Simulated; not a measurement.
# KMgF3 (001), MgF2 faces on Pt(100): work function and capacitance, part 2 of 5

Aim: how a film of KMgF3 (001), MgF2 faces changes the work function of Pt(100), and how thick it looks to a field.

Plane-wave DFT, PBE, built-in PAW.

So far, work function, upper face (eV): step 2 (the bare metal) 5.60.

## 3. Film on the metal, relaxed, 16 atoms, units 1

System of this step: 1 unit of KMgF3 (001), MgF2 faces on Pt(100). The cell holds 16 atoms: 8 Pt, 2 Mg, 5 F and 1 K. Cell: a = 3.990 Å, b = 3.990 Å, c = 29.814 Å, α = 90.0°, β = 90.0°, γ = 90.0°. Regions: metal, 8 atoms (8 Pt); film, 8 atoms (2 Mg, 5 F and 1 K). Vacuum lies along c.

The structure is relaxed first, because levels and dipoles at a surface follow the positions of the outer atoms.

input.yaml reads:

```yaml
crystal:
  lattice:
    - [3.99, 0.0, 0.0]
    - [0.0, 3.99, 0.0]
    - [0.0, 0.0, 29.8138278753]
  atoms:
    - { symbol: Pt, position: [0.0, 0.5, 0.3018733467] }
    - { symbol: Pt, position: [0.5, 0.0, 0.3018733467] }
    - { symbol: Pt, position: [0.0, 0.0, 0.3666903381] }
    - { symbol: Pt, position: [0.5, 0.5, 0.3666903381] }
    - { symbol: Pt, position: [0.0, 0.5, 0.4315073296] }
    - { symbol: Pt, position: [0.5, 0.0, 0.4315073296] }
    - { symbol: Pt, position: [0.0, 0.0, 0.496324321] }
    - { symbol: Pt, position: [0.5, 0.5, 0.496324321] }
    - { symbol: Mg, position: [0.5, 0.0, 0.5642961362] }
    - { symbol: F, position: [0.0, 0.0, 0.5642961362] }
    - { symbol: F, position: [0.5, 0.5, 0.5642961362] }
    - { symbol: K, position: [0.0, 0.5, 0.6312113947] }
    - { symbol: F, position: [0.5, 0.0, 0.6312113947] }
    - { symbol: Mg, position: [0.5, 0.0, 0.6981266533] }
    - { symbol: F, position: [0.0, 0.0, 0.6981266533] }
    - { symbol: F, position: [0.5, 0.5, 0.6981266533] }
kpoints:
  mp_grid: { grid: [8, 8, 1] }
hamiltonian:
  xc: pbe
scf:
  occupations: { method: fermi_dirac, width: 0.1 }
  convergence: { dr2_threshold: 1.0e-09 }
efield:
  axis: 3
  dipole_correction: true
  ramp_position: 0.97
  ramp_width: 0.06
relax:
  f_tol: 0.01
  max_steps: 90
  constraints: [{ sites: [0, 1, 2, 3] }]
output:
  write_potential: true
  write_density: true
  volumetric_format: npy
```

The run is started by

```bash
dft run input.yaml --threads 4 --pin off --max-ram 12288MiB --backend cpu --events-out ev --progress --plain --runs-dir out
```

Numbers of over 12 decimals in the logs are rounded to 6 here.

What it wrote:

```text
[...]
Crystal: 16 atoms, lattice volume = 474.639 Å³
Basis set: ecut = 420 eV, 9267 PW (Γ), exchange–correlation on 54×54×400 points (8 copies of the dense FFT grid, shifted against one another)
Bands: 125, of which v1, the nominal top of the filled ones, is band 104 counted from 1 (103 counted from 0)
Symmetry: 8 space group operations
[...]
k-points: 15 of 64
[...]
SCF iter   1: F=—  HF=-109618.533056 eV  |F-HF|=—  |Δ(HF+E_count)|=         —  Δρ=1.75e-2  dr2=2.77e1  ethr=1.77e-3  p=0.222 e·Å  D=8.47e-2 V/Å  ΔV_dip=-2.52 eV  dr2_dipole=8.61e0  V_vac-E_F(+/−)=2.28/4.81 eV  ⟨swp⟩=7.1  Hψ=7575  notcnv=0  defer=93
[...]
SCF iter  19: F=-109618.132584 eV  HF=-109618.132584 eV  |F-HF|=2.04e-10  |Δ(HF+E_count)|=  1.46e-10  Δρ=1.29e-7  dr2=2.24e-10  ethr=1.00e-12  p=0.363 e·Å  D=1.38e-1 V/Å  ΔV_dip=-4.13 eV  dr2_dipole=6.44e-12  V_vac-E_F(+/−)=1.52/5.64 eV  ⟨swp⟩=8.0  Hψ=9949  notcnv=0
SCF 1 converged in 19 iterations: F = -109618.132584 eV  dr2 = 2.24e-10
[...]
relax step   1: F+E_penalty+E_count = -109618.13258411 eV  Δ(F+E_penalty+E_count) = +0.000e0 eV  max|allowed force component| = 4.089e0 eV/Å  Δτ_max = 0.0000 Å  (19 SCF iters, accepted)
[...]
SCF iter  15: F=-109619.179708 eV  HF=-109619.179708 eV  |F-HF|=4.02e-9  |Δ(HF+E_count)|=   7.41e-9  Δρ=2.07e-7  dr2=4.57e-10  ethr=1.00e-12  p=0.260 e·Å  D=9.90e-2 V/Å  ΔV_dip=-2.95 eV  dr2_dipole=7.15e-14  V_vac-E_F(+/−)=2.66/5.61 eV  ⟨swp⟩=7.9  Hψ=9839  notcnv=0
SCF 2 converged in 15 iterations: F = -109619.179708 eV  dr2 = 4.57e-10
[...]
relax step   2: F+E_penalty+E_count = -109619.17970764 eV  Δ(F+E_penalty+E_count) = -1.047e0 eV  max|allowed force component| = 1.889e0 eV/Å  Δτ_max = 0.1943 Å  (15 SCF iters, accepted)
[...]
SCF iter  15: F=-109619.694524 eV  HF=-109619.694524 eV  |F-HF|=5.82e-10  |Δ(HF+E_count)|=   2.81e-9  Δρ=1.78e-7  dr2=4.74e-10  ethr=1.00e-12  p=0.080 e·Å  D=3.06e-2 V/Å  ΔV_dip=-0.91 eV  dr2_dipole=2.43e-13  V_vac-E_F(+/−)=4.69/5.60 eV  ⟨swp⟩=7.0  Hψ=8969  notcnv=0
SCF 3 converged in 15 iterations: F = -109619.694524 eV  dr2 = 4.74e-10
relax step   3: F+E_penalty+E_count = -109619.69452375 eV  Δ(F+E_penalty+E_count) = -5.148e-1 eV  max|allowed force component| = 4.666e-1 eV/Å  Δτ_max = 0.1926 Å  (15 SCF iters, accepted)
[...]
relax step   4: F+E_penalty+E_count = -109619.85543492 eV  Δ(F+E_penalty+E_count) = -1.609e-1 eV  max|allowed force component| = 3.138e-1 eV/Å  Δτ_max = 0.1962 Å  (13 SCF iters, accepted)
[...]
relax step   5: F+E_penalty+E_count = -109619.94965054 eV  Δ(F+E_penalty+E_count) = -9.422e-2 eV  max|allowed force component| = 1.424e-1 eV/Å  Δτ_max = 0.2000 Å  (13 SCF iters, accepted)
[...]
relax step   6: F+E_penalty+E_count = -109619.99773660 eV  Δ(F+E_penalty+E_count) = -4.809e-2 eV  max|allowed force component| = 1.721e-1 eV/Å  Δτ_max = 0.1939 Å  (13 SCF iters, accepted)
[...]
relax step   7: F+E_penalty+E_count = -109620.00196021 eV  Δ(F+E_penalty+E_count) = -4.224e-3 eV  max|allowed force component| = 2.729e-1 eV/Å  Δτ_max = 0.1421 Å  (12 SCF iters, accepted)
[...]
relax step   8: F+E_penalty+E_count = -109620.01204380 eV  Δ(F+E_penalty+E_count) = -1.008e-2 eV  max|allowed force component| = 1.981e-2 eV/Å  Δτ_max = 0.0909 Å  (13 SCF iters, accepted)
[...]
relax step   9: F+E_penalty+E_count = -109620.01249912 eV  Δ(F+E_penalty+E_count) = -4.553e-4 eV  max|allowed force component| = 2.065e-2 eV/Å  Δτ_max = 0.0299 Å  (11 SCF iters, accepted)
SCF iter   1: F=—  HF=-109620.012742 eV  |F-HF|=—  |Δ(HF+E_count)|=         —  Δρ=4.84e-4  dr2=1.11e-3  ethr=8.20e-6  p=0.060 e·Å  D=2.27e-2 V/Å  ΔV_dip=-0.68 eV  dr2_dipole=3.18e-6  V_vac-E_F(+/−)=4.93/5.60 eV  ⟨swp⟩=3.4  Hψ=3633  notcnv=0  defer=138
[...]
SCF iter  10: F=-109620.012540 eV  HF=-109620.012540 eV  |F-HF|=6.69e-10  |Δ(HF+E_count)|=   1.15e-9  Δρ=1.59e-7  dr2=2.62e-10  ethr=1.00e-12  p=0.062 e·Å  D=2.38e-2 V/Å  ΔV_dip=-0.71 eV  dr2_dipole=1.30e-11  V_vac-E_F(+/−)=4.89/5.60 eV  ⟨swp⟩=8.0  Hψ=9693  notcnv=0
SCF 10 converged in 10 iterations: F = -109620.012540 eV  dr2 = 2.62e-10
relax step  10: F+E_penalty+E_count = -109620.01254034 eV  Δ(F+E_penalty+E_count) = -4.122e-5 eV  max|allowed force component| = 9.288e-3 eV/Å  Δτ_max = 0.0149 Å  (10 SCF iters, accepted)
NSCF: frozen V_eff on 15 k-points
the band table was solved once a step of the walk had ended and its energy, with any forces and stress, was formed, with the checks that follow a solve (9133 applications of the Hamiltonian). They found nothing against the state; the energy, forces and stress were not computed again (output.eigenvalues in the input reference)
[...]
SCF converged after 10 iterations
Free energy (F): -109620.012540 eV
[...]
Internal energy: -109619.550962 eV  (E = F + TS)
E sigma→0 (E₀):  -109619.781751 eV
Entropy (-TS):   -0.461578 eV (-28.849 meV/atom)
Fermi energy:    4.175311 eV
Dipole field:    D = 0.023761 V/Å  (p = 0.062326 e·Å, saw-weighted, corrected)
Work function:   Φ+ = 4.8937 eV   Φ− = 5.6022 eV
[...]
--- Forces (eV/Å), atoms counted from 1 ---
  atom   1  Pt     0.00000000     0.00000000     0.12482797
  atom   2  Pt    -0.00000000     0.00000000     0.12372068
  atom   3  Pt     0.00000000     0.00000000    -0.12338337
  atom   4  Pt     0.00000000     0.00000000    -0.12338337
  atom   5  Pt     0.00000000     0.00000000    -0.00083985
  atom   6  Pt    -0.00000000     0.00000000    -0.00099652
  atom   7  Pt    -0.00000000     0.00000000     0.00049645
  atom   8  Pt     0.00000000     0.00000000     0.00049645
  atom   9  Mg     0.00000000     0.00000000    -0.00759868
  atom  10  F      0.00000000     0.00000000     0.00314844
  atom  11  F      0.00000000     0.00000000     0.00314844
  atom  12  K     -0.00000000     0.00000000    -0.00795943
  atom  13  F     -0.00000000     0.00000000     0.00928770
  atom  14  Mg    -0.00000000     0.00000000    -0.00219853
  atom  15  F      0.00000000     0.00000000     0.00062792
  atom  16  F     -0.00000000     0.00000000     0.00062792
  max |Σ_I F_I| component: 2.22e-5 eV/Å
--- Band table (eV; the first three rows and the last of 15) ---
  k-point 0: bands = [... 100 lower, 4.2575, 4.4006, 4.4006, 4.4929, 4.4975, 4.6751, 5.0398, 5.0730, ... 17 higher]
  k-point 1: bands = [... 100 lower, 4.0138, 4.1043, 4.1785, 4.2641, 4.3925, 4.6475, 4.8154, 5.2494, ... 17 higher]
  k-point 2: bands = [... 100 lower, 3.6710, 3.7201, 3.7636, 4.0404, 4.3715, 4.4033, 4.4728, 4.6181, ... 17 higher]
  k-point 14: bands = [... 100 lower, 4.1365, 4.1485, 4.1574, 4.1574, 5.1148, 5.2864, 5.3075, 5.3075, ... 17 higher]
--- Relaxed structure (10 steps of the walk, 10 accepted, 0 SCFs on fresh bases) ---
  F+E_penalty+E_count = -109620.01254034 eV   max|allowed force component| = 9.288e-3 eV/Å
  atoms:
    - { symbol: Pt, position: [0.0, 0.5, 0.3018733467] }
    - { symbol: Pt, position: [0.5, 0.0, 0.3018733467] }
    - { symbol: Pt, position: [0.0, 0.0, 0.3666903381] }
    - { symbol: Pt, position: [0.5, 0.5, 0.3666903381] }
    - { symbol: Pt, position: [0, 0.5, 0.431924] }
    - { symbol: Pt, position: [0.5, 0.0, 0.431832] }
    - { symbol: Pt, position: [0, 0.0, 0.496516] }
    - { symbol: Pt, position: [0.5, 0.5, 0.496516] }
    - { symbol: Mg, position: [0.5, 0.0, 0.595573] }
    - { symbol: F, position: [0, 0.0, 0.594276] }
    - { symbol: F, position: [0.5, 0.5, 0.594276] }
    - { symbol: K, position: [0, 0.5, 0.664120] }
    - { symbol: F, position: [0.5, 0.0, 0.662969] }
    - { symbol: Mg, position: [0.5, 0.0, 0.729616] }
    - { symbol: F, position: [0, 0.0, 0.733594] }
    - { symbol: F, position: [0.5, 0.5, 0.733594] }
```

It took 5.5 min on 4 threads of Arm Neoverse V1, shared host; peak memory 1.7 GiB.

Relaxation path:

| step | energy less that of the first step (eV) | largest force component (eV/Å) |
| --- | --- | --- |
| 1 | 0.0000 | 4.0890 |
| 2 | -1.0471 | 1.8892 |
| 3 | -1.5619 | 0.4666 |
| 4 | -1.7229 | 0.3138 |
| 5 | -1.8171 | 0.1424 |
| 6 | -1.8652 | 0.1721 |
| 7 | -1.8694 | 0.2729 |
| 8 | -1.8795 | 0.0198 |
| 9 | -1.8799 | 0.0207 |
| 10 | -1.8800 | 0.0093 |

Forces are held to the 8 operations that the run works with; a distortion that breaks them can't arise in this run.

The atoms that moved most (Å):

| atom | dx | dy | dz | length |
| --- | --- | --- | --- | --- |
| F16 | 0.000 | 0.000 | 1.057 | 1.057 |
| F15 | 0.000 | 0.000 | 1.057 | 1.057 |
| K12 | 0.000 | 0.000 | 0.981 | 0.981 |
| F13 | 0.000 | 0.000 | 0.947 | 0.947 |
| Mg14 | 0.000 | 0.000 | 0.939 | 0.939 |
| Mg9 | 0.000 | 0.000 | 0.932 | 0.932 |
| F10 | 0.000 | 0.000 | 0.894 | 0.894 |
| F11 | 0.000 | 0.000 | 0.894 | 0.894 |

This step gave:

```yaml
energy_at_zero_smearing: -109619.7818 eV
work_function_upper_face: 4.894 eV
work_function_lower_face: 5.602 eV
dipole_along_the_normal: 0.06233 e·Å
step_between_the_vacuum_levels: -0.7085 eV
```

Running mean over 1.932 and then 3.99 Å of the planar mean; the ramp of the sawtooth is left out. The electron's electrostatic potential energy less the Fermi level by z:

z (Å), electron's electrostatic potential energy less the Fermi level (eV) and a bar from the least value:
```
        4        5.6 ##############################
        5        5.5 ##############################
        6        4.7 ############################
        7        1.3 #######################
        8       -2.9 ###############
        9       -7.2 ########
       10      -10.7 ##
       11      -11.7 
       12      -11.8 
       13      -11.6 
       14      -10.3 ###
       15       -7.2 ########
       16       -4.9 ############
       17       -2.8 ################
       18       -1.8 #################
       19       -2.5 ################
       20       -2.6 ################
       21       -2.1 #################
       22       -0.5 ###################
       23        1.3 #######################
       24        3.3 ##########################
       25        4.7 ############################
       26        4.9 #############################
```

The relaxation took 10 steps and lowered the energy by 1.9 eV; the largest force on the free atoms ends at 0.0093 eV/Å.

The work function is now 4.89 eV, -0.71 eV from the bare metal.

## 4. Single point, 16 atoms, units 1, field 0.1 V/Å

A sawtooth potential applies the field, turning back in the middle of the vacuum. With the dipole correction the typed value is the field outside the slab. The induced dipole is small, so the SCF threshold is tight.

input.yaml reads:

```yaml
crystal:
  lattice:
    - [3.99, 0.0, 0.0]
    - [0.0, 3.99, 0.0]
    - [0.0, 0.0, 29.8138278753]
  atoms:
    - { symbol: Pt, position: [0.0, 0.5, 0.3018733467] }
    - { symbol: Pt, position: [0.5, 0.0, 0.3018733467] }
    - { symbol: Pt, position: [0.0, 0.0, 0.3666903381] }
    - { symbol: Pt, position: [0.5, 0.5, 0.3666903381] }
    - { symbol: Pt, position: [0.0, 0.5, 0.4319243531] }
    - { symbol: Pt, position: [0.5, 0.0, 0.4318324328] }
    - { symbol: Pt, position: [0.0, 0.0, 0.4965159754] }
    - { symbol: Pt, position: [0.5, 0.5, 0.4965159754] }
    - { symbol: Mg, position: [0.5, 0.0, 0.5955733891] }
    - { symbol: F, position: [0.0, 0.0, 0.5942759564] }
    - { symbol: F, position: [0.5, 0.5, 0.5942759564] }
    - { symbol: K, position: [0.0, 0.5, 0.6641201992] }
    - { symbol: F, position: [0.5, 0.0, 0.6629685276] }
    - { symbol: Mg, position: [0.5, 0.0, 0.7296164194] }
    - { symbol: F, position: [0.0, 0.0, 0.733594288] }
    - { symbol: F, position: [0.5, 0.5, 0.733594288] }
kpoints:
  mp_grid: { grid: [8, 8, 1] }
hamiltonian:
  xc: pbe
scf:
  occupations: { method: fermi_dirac, width: 0.1 }
  convergence: { dr2_threshold: 1.0e-10 }
efield:
  axis: 3
  dipole_correction: true
  ramp_position: 0.97
  ramp_width: 0.06
  amplitude: 0.1
output:
  write_potential: true
  write_density: true
  volumetric_format: npy
```

What it wrote:

```text
[...]
Crystal: 16 atoms, lattice volume = 474.639 Å³
Basis set: ecut = 420 eV, 9267 PW (Γ)
Bands: 125, of which v1, the nominal top of the filled ones, is band 104 counted from 1 (103 counted from 0)
Symmetry: 8 space group operations
[...]
k-points: 15 of 64
[...]
SCF iter   1: F=—  HF=-109627.768495 eV  |F-HF|=—  |Δ(HF+E_count)|=         —  Δρ=7.34e-2  dr2=3.32e1  ethr=3.10e-3  p=0.136 e·Å  D=5.18e-2 V/Å  ΔV_dip=-1.54 eV  dr2_dipole=5.71e-1  V_vac-E_F(+/−)=5.28/4.08 eV  ⟨swp⟩=6.9  Hψ=7515  notcnv=0  defer=51
[...]
SCF iter  24: F=-109620.024801 eV  HF=-109620.024801 eV  |F-HF|=3.93e-10  |Δ(HF+E_count)|=  5.82e-11  Δρ=7.29e-8  dr2=3.34e-11  ethr=1.00e-12  p=0.172 e·Å  D=6.55e-2 V/Å  ΔV_dip=-1.95 eV  dr2_dipole=8.08e-14  V_vac-E_F(+/−)=5.73/4.94 eV  ⟨swp⟩=14.7  Hψ=7125  notcnv=0
SCF 1 converged in 24 iterations: F = -109620.024801 eV  dr2 = 3.34e-11
[...]
SCF converged after 24 iterations
Free energy (F): -109620.024801 eV
[...]
Internal energy: -109619.563144 eV  (E = F + TS)
E sigma→0 (E₀):  -109619.793972 eV
Entropy (-TS):   -0.461657 eV (-28.854 meV/atom)
Fermi energy:    4.084710 eV
Dipole field:    D = 0.065491 V/Å  (p = 0.171783 e·Å, saw-weighted, corrected)
Work function:   not extracted (applied field tilts the vacuum); planar V_es + V_field profile in the machine report
[...]
--- Band table (eV; the first three rows and the last of 15) ---
  k-point 0: bands = [... 100 lower, 4.1668, 4.3099, 4.3099, 4.4024, 4.4067, 4.5839, 4.9493, 4.9820, ... 17 higher]
  k-point 1: bands = [... 100 lower, 3.9230, 4.0132, 4.0880, 4.1735, 4.3018, 4.5568, 4.7246, 5.1578, ... 17 higher]
  k-point 2: bands = [... 100 lower, 3.5807, 3.6295, 3.6733, 3.9497, 4.2807, 4.3130, 4.3821, 4.5274, ... 17 higher]
  k-point 14: bands = [... 100 lower, 4.0461, 4.0580, 4.0664, 4.0664, 5.0251, 5.1957, 5.2161, 5.2161, ... 17 higher]
```

Wall time 65 s (4 threads); peak memory 1.9 GiB; 4.3 min of CPU time.

Reading the cycles: dr2 is the Hartree energy of the density residual (eV), the measure of convergence; HF is the Harris–Foulkes estimate of the energy, which meets the free energy F at convergence.

This step gave:

| Item | Value |
| --- | --- |
| energy at zero smearing | -109619.7940 eV |
| dipole along the normal | 0.1718 e·Å |

The dipole is 0.172 e·Å.

## 5. Atoms held, 16 atoms, units 1, field -0.1 V/Å

input.yaml: that of step 4 with these lines changed.

```diff
@@ -34,3 +34,3 @@
   ramp_width: 0.06
-  amplitude: 0.1
+  amplitude: -0.1
 output:
```

What it wrote:

```text
[...]
Crystal: 16 atoms, lattice volume = 474.639 Å³
Basis set: ecut = 420 eV, 9267 PW (Γ)
Bands: 125, of which v1, the nominal top of the filled ones, is band 104 counted from 1 (103 counted from 0)
Symmetry: 8 space group operations
[...]
k-points: 15 of 64
[...]
SCF iter   1: F=—  HF=-109627.688643 eV  |F-HF|=—  |Δ(HF+E_count)|=         —  Δρ=7.32e-2  dr2=3.27e1  ethr=3.10e-3  p=-0.135 e·Å  D=-5.15e-2 V/Å  ΔV_dip=1.54 eV  dr2_dipole=5.28e-1  V_vac-E_F(+/−)=4.15/5.36 eV  ⟨swp⟩=7.2  Hψ=7643  notcnv=0  defer=52
[...]
SCF iter  18: F=-109620.012327 eV  HF=-109620.012327 eV  |F-HF|=7.28e-11  |Δ(HF+E_count)|=  8.73e-11  Δρ=7.05e-8  dr2=5.05e-11  ethr=1.00e-12  p=-0.047 e·Å  D=-1.79e-2 V/Å  ΔV_dip=0.53 eV  dr2_dipole=3.66e-12  V_vac-E_F(+/−)=3.99/6.20 eV  ⟨swp⟩=14.3  Hψ=7335  notcnv=0
SCF 1 converged in 18 iterations: F = -109620.012327 eV  dr2 = 5.05e-11
[...]
SCF converged after 18 iterations
Free energy (F): -109620.012327 eV
[...]
Internal energy: -109619.550822 eV  (E = F + TS)
E sigma→0 (E₀):  -109619.781575 eV
Entropy (-TS):   -0.461505 eV (-28.844 meV/atom)
Fermi energy:    4.265936 eV
Dipole field:    D = -0.017902 V/Å  (p = -0.046957 e·Å, saw-weighted, corrected)
Work function:   not extracted (applied field tilts the vacuum); planar V_es + V_field profile in the machine report
[...]
--- Band table (eV; the first three rows and the last of 15) ---
  k-point 0: bands = [... 100 lower, 4.3483, 4.4914, 4.4914, 4.5833, 4.5883, 4.7657, 5.1303, 5.1640, ... 17 higher]
  k-point 1: bands = [... 100 lower, 4.1045, 4.1954, 4.2690, 4.3548, 4.4832, 4.7382, 4.9062, 5.3407, ... 17 higher]
  k-point 2: bands = [... 100 lower, 3.7615, 3.8108, 3.8540, 4.1311, 4.4622, 4.4937, 4.5636, 4.7088, ... 17 higher]
  k-point 14: bands = [... 100 lower, 4.2270, 4.2389, 4.2485, 4.2485, 5.2045, 5.3771, 5.3990, 5.3990, ... 17 higher]
```

Elapsed: 54 s, on 4 threads; peak memory 1.9 GiB; 3.6 min of CPU time.

This step gave:

```
energy at zero smearing : -109619.7816 eV
dipole along the normal : -0.04696 e·Å
```

The dipole is -0.0470 e·Å.

(Part 2 of 5 ends here.)

[Logs are printed without paths, hosts, clocks, repeated set-up lines and the standing remarks that a program may print on its own settings, such as how far it seeks lower states.]

[Hosts, paths, dates, database ids (printed as entryN), source tags and the programs' standing remarks are cut or masked in the printed files.]

[Maps of the electrostatic potential energy from the program leave out the sawtooth potential of an applied field or a dipole correction, so their vacuum need not be flat; planar profiles and work functions include it.]
